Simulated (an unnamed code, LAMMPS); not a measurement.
## Atom list for Liquid ethyl methyl carbonate at 300 K (120 atoms)

Geometry: the geometry as built. Computed with the unnamed code: Kohn-Sham DFT, PBE+D3(BJ), PAW (set soft_2), plane waves; cutoff 420 eV, Γ point, fermi-dirac smearing of 0.05 eV; density 1.01 g/cm³.

Cell vectors (Å):

```
11.104 0.000 0.000
0.000 11.104 0.000
0.000 0.000 11.104
```

Positions in Å, forces in eV/Å, q the Löwdin charge in e:

```tsv
atom	x	y	z	q	fx	fy	fz
C1	7.695	0.228	0.559	-0.42	-1.018	-1.444	1.555
C2	7.849	1.507	10.921	-0.06	1.311	-1.686	-1.285
O3	6.598	1.738	10.306	-0.29	-0.759	1.984	-1.351
C4	6.632	2.816	9.411	0.70	-0.539	-1.757	0.436
O5	7.606	3.491	9.220	-0.41	0.442	0.698	-0.027
O6	5.443	2.900	8.758	-0.25	1.280	-1.523	2.282
C7	5.344	4.017	7.961	-0.21	-1.281	1.201	-1.972
H8	8.625	0.040	1.142	0.19	-0.371	-0.327	-0.433
H9	6.925	0.434	1.327	0.18	0.147	-0.166	0.174
H10	7.249	10.360	0.087	0.17	1.253	1.798	0.124
H11	8.656	1.388	10.180	0.20	-0.239	0.138	-0.388
H12	8.250	2.272	0.461	0.19	-0.442	0.881	0.593
H13	5.668	3.777	6.926	0.19	0.026	0.333	0.373
H14	4.277	4.223	7.954	0.21	-0.359	0.071	-0.431
H15	5.777	4.938	8.333	0.19	0.711	-0.040	0.235
C16	9.029	5.956	0.224	-0.46	1.453	1.148	0.233
C17	7.584	6.175	0.266	-0.06	-0.249	-0.479	-0.635
O18	7.336	7.510	0.664	-0.25	-0.395	0.599	-0.571
C19	6.989	7.636	1.912	0.70	-0.482	0.304	3.033
O20	6.863	6.739	2.757	-0.45	0.265	1.023	-1.090
O21	6.837	8.979	2.190	-0.27	0.404	-1.528	-1.501
C22	6.936	9.279	3.547	-0.21	0.582	1.607	1.454
H23	9.316	4.939	0.085	0.22	0.061	-1.049	-0.390
H24	9.352	6.557	10.462	0.19	0.776	-0.119	0.379
H25	9.512	6.276	1.184	0.19	-0.212	0.048	-0.664
H26	7.076	5.439	0.834	0.21	-0.783	-0.466	1.095
H27	7.161	6.143	10.398	0.21	-0.378	-0.321	-1.250
H28	7.309	10.350	3.607	0.19	-0.292	-1.068	-0.067
H29	5.937	9.269	3.998	0.19	0.107	-0.346	0.273
H30	7.674	8.618	4.067	0.18	-0.666	0.329	-0.195
C31	6.181	9.162	7.522	-0.44	-2.382	-0.289	-1.981
C32	6.925	8.291	8.484	-0.06	-1.166	0.331	-0.884
O33	8.256	8.134	7.951	-0.28	-0.169	-1.194	0.211
C34	8.287	7.048	7.138	0.70	2.098	0.137	0.648
O35	7.349	6.436	6.719	-0.40	-0.705	-0.508	-0.507
O36	9.616	6.736	6.951	-0.29	-0.613	0.000	0.037
C37	9.775	5.602	6.062	-0.23	0.271	-0.487	1.049
H38	6.250	8.774	6.449	0.18	0.157	0.384	1.174
H39	5.034	9.260	7.650	0.17	1.676	-0.230	0.410
H40	6.592	10.153	7.568	0.21	0.235	0.772	-0.204
H41	6.359	7.368	8.712	0.18	0.724	0.008	-0.211
H42	7.038	8.876	9.351	0.22	0.404	0.465	1.636
H43	9.166	5.819	5.210	0.22	-0.069	-0.308	-1.032
H44	10.845	5.434	5.897	0.20	0.022	0.641	-0.344
H45	9.470	4.653	6.538	0.21	-0.448	0.313	0.045
C46	3.709	0.609	0.774	-0.45	-0.642	0.820	-0.449
C47	3.844	10.541	1.639	-0.03	1.251	-0.664	-0.134
O48	2.535	10.153	1.986	-0.26	-0.296	-2.242	3.126
C49	2.657	9.160	2.974	0.69	-0.124	-0.696	-0.905
O50	3.702	8.547	3.261	-0.42	-2.160	1.533	-0.267
O51	1.384	8.844	3.461	-0.27	2.744	1.339	-1.609
C52	1.345	7.520	3.909	-0.24	-1.626	0.224	2.481
H53	4.698	0.930	0.580	0.21	1.182	0.594	-0.771
H54	3.192	0.352	10.940	0.19	0.084	0.266	0.049
H55	3.211	1.461	1.280	0.18	-0.095	-0.433	-0.150
H56	4.451	10.747	2.531	0.17	-0.192	0.224	0.195
H57	4.381	9.672	1.181	0.18	-0.414	0.543	-0.124
H58	1.137	7.560	5.003	0.18	0.185	-0.336	-0.409
H59	0.499	7.128	3.432	0.22	-1.775	-0.897	-0.628
H60	2.115	6.832	3.710	0.21	1.770	-0.241	-0.398
C61	3.011	7.402	7.278	-0.46	0.167	-0.145	-1.117
C62	2.890	7.621	8.775	-0.05	-0.460	-1.843	-2.478
O63	3.852	6.722	9.290	-0.26	1.184	-0.578	1.337
C64	3.791	6.706	10.622	0.69	-1.175	-0.093	1.666
O65	3.157	7.489	0.225	-0.45	0.546	0.013	-0.886
O66	4.349	5.593	0.033	-0.27	0.949	0.209	0.137
C67	4.099	5.505	1.460	-0.23	-1.470	0.416	0.798
H68	4.054	7.324	6.884	0.20	-0.478	0.249	0.518
H69	2.493	6.525	6.845	0.19	0.058	-0.065	0.664
H70	2.535	8.232	6.784	0.20	-0.188	0.726	-0.435
H71	1.925	7.218	9.088	0.20	-0.384	0.671	0.316
H72	3.085	8.627	9.032	0.22	0.048	1.242	0.624
H73	4.429	6.341	2.134	0.21	0.645	-0.540	-0.977
H74	2.999	5.644	1.545	0.18	0.227	-0.610	0.177
H75	4.410	4.514	1.823	0.21	0.138	0.275	-0.341
C76	10.357	10.004	5.823	-0.47	-0.645	-1.006	0.444
C77	10.119	0.262	5.249	-0.04	1.154	0.386	1.367
O78	8.706	0.556	5.212	-0.28	-0.418	0.348	-0.276
C79	8.440	1.800	4.702	0.70	1.871	-1.859	-0.287
O80	9.353	2.590	4.469	-0.43	-1.466	0.044	0.184
O81	7.122	1.868	4.394	-0.26	1.283	0.159	0.892
C82	6.908	3.243	4.076	-0.21	-0.328	1.252	1.307
H83	9.794	9.763	6.718	0.20	-0.013	0.724	0.911
H84	9.889	9.237	5.230	0.19	0.197	-0.585	-1.150
H85	0.306	9.739	6.017	0.20	-0.202	0.375	-0.311
H86	10.572	0.304	4.258	0.20	-0.102	0.369	-0.264
H87	10.640	0.993	5.929	0.18	-0.442	-0.171	-0.732
H88	7.224	3.884	4.999	0.19	-0.121	-0.627	-1.959
H89	7.377	3.399	3.109	0.21	0.378	0.849	0.049
H90	5.855	3.383	3.986	0.23	-1.086	-0.042	-0.154
C91	1.053	3.448	2.312	-0.44	-0.080	-0.553	-1.752
C92	1.529	3.436	3.719	-0.04	-0.228	0.558	-0.589
O93	1.751	2.066	3.976	-0.26	1.637	-0.530	1.698
C94	2.778	1.838	4.869	0.69	-0.545	0.256	0.106
O95	3.432	2.662	5.518	-0.44	-0.917	-0.937	-1.304
O96	2.905	0.496	4.927	-0.25	-0.009	0.933	0.399
C97	4.024	0.132	5.739	-0.23	1.514	-1.431	-2.335
H98	0.268	2.673	2.093	0.20	0.451	0.691	0.366
H99	0.689	4.430	2.053	0.20	-0.438	0.527	-0.212
H100	1.900	3.251	1.599	0.17	-0.523	0.010	0.517
H101	0.770	3.849	4.398	0.19	0.115	-0.094	0.175
H102	2.470	4.005	3.773	0.18	-0.098	-0.006	0.409
H103	3.970	10.143	5.787	0.21	-0.051	0.149	0.419
H104	4.953	0.370	5.150	0.18	-0.480	-0.130	0.450
H105	4.111	0.639	6.654	0.22	-0.356	0.564	1.475
C106	0.307	9.528	10.860	-0.45	1.235	-1.021	1.059
C107	10.730	9.867	9.599	-0.05	0.540	-0.302	-0.541
O108	10.841	0.167	9.439	-0.25	-0.674	1.280	-0.787
C109	0.798	0.590	8.749	0.69	1.400	1.656	1.040
O110	1.815	11.085	8.423	-0.45	-1.231	-0.070	-0.182
O111	0.678	1.969	8.684	-0.28	-0.675	-2.071	0.655
C112	1.810	2.682	8.221	-0.22	-1.169	0.822	-1.262
H113	1.391	9.834	10.936	0.19	-0.987	-0.366	-0.427
H114	10.910	10.051	0.566	0.20	-0.207	-0.038	0.450
H115	0.252	8.427	11.034	0.19	0.068	0.522	0.119
H116	9.679	9.568	9.610	0.20	-0.133	0.276	-0.134
H117	0.120	9.494	8.713	0.19	0.061	-0.961	-0.275
H118	2.040	3.445	8.969	0.21	0.699	-0.325	0.327
H119	2.586	2.010	7.829	0.20	0.074	0.461	0.428
H120	1.317	3.259	7.415	0.20	0.864	0.067	-0.355
```

The force components of 0.90 eV/Å r.m.s. hold both thermal displacement and the mismatch between the potential that made the cell and DFT, above all in bond lengths inside molecules. The network of contacts between molecules at the start is that of the classical potential that made the cell, and needn't be the one that DFT or experiment would give. The density was typed from a rule of thumb and may lie off the real one at this temperature. Only the Γ point is sampled, in a cell whose shortest periodic width is 11 Å. The Löwdin charges lack the electrons that the projection spills, 0.038 e an atom on average.

The r.m.s. force component is 0.900 eV/Å; the longest force, 3.86 eV/Å, acts on O48.

Run time: 14 s on 4 threads of Arm Neoverse V2, shared host (unnamed code, SCF and DOS, PBE+D3(BJ), H8C4O3, 120 atoms, k-mesh 1×1×1, cutoff 420 eV).

[Logs are printed without paths, hosts, clocks, repeated set-up lines and the standing remarks that a program may print on its own settings, such as how far it seeks lower states.]

[Hosts, paths, dates, database ids (printed as entryN), source tags and the programs' standing remarks are cut or masked in the printed files.]
